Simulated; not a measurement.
Records of electronic-structure calculations.

## Stack of 1T-CrTe2 under 1T-PtSSe, shifted by two thirds of the diagonal in a perpendicular field

The cell holds 6 atoms: 2 Te, 1 Cr, 1 Se, 1 Pt and 1 S. Its edges and angles: a = 3.624 Å, b = 3.624 Å, c = 27.631 Å, α = 90.0°, β = 90.0°, γ = 120.0°. Regions: layer 1: 1T-CrTe2, 3 atoms (2 Te and 1 Cr); layer 2: 1T-PtSSe, 3 atoms (1 Se, 1 Pt and 1 S). Vacuum lies along c.

```xyz
6
Lattice="3.6238 0.0000 0.0000 -1.8119 3.1383 0.0000 0.0000 0.0000 27.6313" Properties=species:S:1:pos:R:3
Te    1.8119    1.0461    9.0000
Cr    0.0000    0.0000   10.6775
Te    0.0000    2.0922   12.3428
Se    0.0000    2.0922   16.0653
Pt    1.8119    1.0461   17.4153
S     0.0000    0.0000   18.6313
```

```yaml
method: plane-wave DFT, PBE-D4, built-in PAW (and 2 further levels or steps)
program: unnamed code
settings_of_one_run: cutoff 420 eV, 18×18×1 k-mesh, smearing width 0.02585 eV, collinear spin, 2 layers, PAW set soft 2, starting moments -0.13 2.6 -0.13 -0 -0 -0 μB
cost: 10 runs, 9.4 min in all on 4 threads of Intel Xeon Gold 6455B (Sapphire Rapids), shared host (the runs of this entry)
notes: The run is spin-polarised, with a total moment of 2.44 μB a cell (absolute 3.28). The program’s warnings: xc potential rough in thin density. There is no gap over 0.03 eV, with or without the field. For an open d or f shell that can be the fault of a semilocal functional without a Hubbard term. Spin-orbit coupling is left out, which matters for the bands of elements this heavy.
gap_without_field: none
work_function_upper_face: 5.77 eV
step_between_the_vacuum_levels: 0.740 eV
equivalent_conductor_thickness_atoms_held: 11.3 Å
equivalent_conductor_thickness_atoms_relaxed: 11.3 Å
```

The induced dipole equals that of a perfect conductor 11.26 Å thick, while the outer atoms lie 9.63 Å apart. The two faces differ: the vacuum level above lies 0.74 eV higher than the one below.

[Logs are printed without paths, hosts, clocks, repeated set-up lines and the standing remarks that a program may print on its own settings, such as how far it seeks lower states.]

[Hosts, paths, dates, database ids (printed as entryN), source tags and the programs' standing remarks are cut or masked in the printed files.]

[Maps of the electrostatic potential energy from the program leave out the sawtooth potential of an applied field or a dipole correction, so their vacuum need not be flat; planar profiles and work functions include it.]
